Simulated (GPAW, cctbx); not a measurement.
# ScAl3: what bonding does to one electron reflection, worked out

ScAl3, Pm-3m (no. 221), a = 4.1042 Å, b = 4.1042 Å, c = 4.1042 Å, α = 90.00°, β = 90.00°, γ = 90.00°.

```
atom  mult.  x    y    z
 Sc1      1  0    0    0
 Al1      3  0  1/2  1/2
```

The structure was built from the Cu3Au structure type, with a starting volume within about 10 % of a database entry's, and then relaxed; it need not be the stable form.

A DFT run (GPAW, PBE, 450 eV, 6×6×6 k-points, Fermi–Dirac width 0.1 eV) gives the static X-ray structure factor of 010 as 6.996 e for the conventional cell; superposed free atoms give 6.882 e. **Problem.** Find the Fourier component V of the crystal potential and the two-beam extinction distance at 120 kV in both cases.

## 1. Geometry

The cell volume is Ω = 69.13 Å³ and d(010) = 4.1042 Å, so g = 1/d = 0.2437 Å⁻¹.

## 2. The nuclei

Electrons feel nuclei as well as electrons, so the nuclear charges are summed with the same phases.

Phase sums Σ exp(2πi h·x), turned so that the total is real and positive: Sc +1.000, Al -1.000. Then F_Z = 21 × (+1.000) + 13 × (-1.000) = 8.00 e. The electron term has the same sign for this reflection.

## 3. Mott–Bethe

Poisson's equation, term by term, gives V = (e/4πε₀)(F_Z − F)/(πΩg²), with e/4πε₀ = 14.3996 V Å.

The prefactor is 14.3996 × 4.1042²/(π × 69.13) = 1.11676 V per electron. Free atoms: (8.00 − 6.882) × 1.11676 = 1.249 V. Crystal: (8.00 − 6.996) × 1.11676 = 1.121 V. F changes by +1.66 % and V by -10.2 %: the same 0.11 e is measured against F_Z − F = 1.1 e in place of F = 6.9 e.

## 4. Extinction distance

In the two-beam case ξ = 1/(λU) with U = 2γm₀eV/h², that is ξ = 150.41 V Å²/(γλV).

At 120 kV, λ = 0.03349 Å and γ = 1.2348. Free atoms: ξ = 2913 Å. Crystal: ξ = 3244 Å. The thickness fringes go as sin²(πt/ξ), so the two patterns slip by a quarter of a period when t|1/ξ₁ − 1/ξ₀| = 1/4, at t ≈ 714 nm. Thermal motion, absorption and many-beam coupling, left out here, change a real pattern.

## 5. Answer

V(010) is 1.12 V against 1.25 V, and ξ is 3244 against 2913 Å. Limits: static atoms, two beams.

Wall times of the underlying runs (ScAl3), on shared hosts:

| program | run | level | atoms | k-mesh | cutoff | hardware | wall time |
| --- | --- | --- | --- | --- | --- | --- | --- |
| GPAW | relaxation | PBE | 4 | 5×5×5 | 570 eV | 4 MPI ranks of Arm Neoverse N1 | 17 s |
| GPAW | SCF and density | PBE | 4 | 6×6×6 | 450 eV | 4 MPI ranks of Arm Neoverse N1 | 11 s |
| cctbx | structure factors | – | – | – | – | 1 thread of Arm Neoverse N1 | 0.43 s |

Each time is that of one step. Some steps read the files of earlier runs, which need not all be listed here.

[Outputs are excerpts: Python notices, other lines and further rows are left out; steps that failed or that the build refused (PBEsol, TPSS) are not shown.]

[Logs are printed without paths, hosts, clocks, repeated set-up lines and the standing remarks that a program may print on its own settings, such as how far it seeks lower states.]
